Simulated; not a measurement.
# The potential step between two gates: 2H-WSTe bilayer, 2H (AA')

Two oppositely charged gates put a neutral stack in a displacement field D. The voltage between them is D/ε₀ times an electrical distance, shorter than the real one because the stack screens.

How it was computed: unnamed code, plane waves with PAW datasets (the program's set soft_2), PBE-D3(BJ); isolated slab, charged sheets 6 Å from the outer atoms behind model barriers, atoms held. Voltages count from the uncharged case.

| run | D/ε₀ (V/nm) | step in an electron's potential, upper less lower gate (eV) |
| --- | --- | --- |
| run 1 | 0.000 | 0.000 |
| run 2 | 0.543 | 0.536 |
| run 3 | 1.086 | 1.068 |
| run 4 | 2.171 | 2.120 |
| run 5 | 4.343 | ? |

**Question.** What value belongs in the row marked “?”, and how far can the other rows tell?

A least-squares line through the 4 rows shown has slope 0.9760 and intercept 0.0038; no row lies more than 0.004 eV off it. The size of the slope, 0.976 nm, is the electrical distance; the sheets are 2.188 nm apart, and screening reaches beyond the outer atoms. At 4.343 it gives 0.9760 × 4.343 + 0.0038 = 4.243 eV, beyond the rows fitted. Rounding and scatter of the rows alone allow about ±0.013 eV there.

The run itself gives 4.200 eV: a miss of −0.043 eV, or 1.0 % of the value. Screening changes with the field.

Caveats: The gates are model sheets, not atoms. Spin-orbit coupling is left out, which changes the bands of elements this heavy.

Wall times in the study that this comes from, which may hold more runs than are used here (PBE-D3(BJ), TeWS, 6 atoms, cutoff 420 eV), all on 4 threads of AMD EPYC 9R14 (Zen 4), shared host:

| run | k-mesh | runs | wall time |
| --- | --- | --- | --- |
| cell relaxation | 12×12×1 | 1 | 62 s |
| SCF, bands and DOS | 24×24×1 | 3 | 44 to 52 s each |
| SCF and bands | 24×24×1 | 2 | 47 to 49 s each |
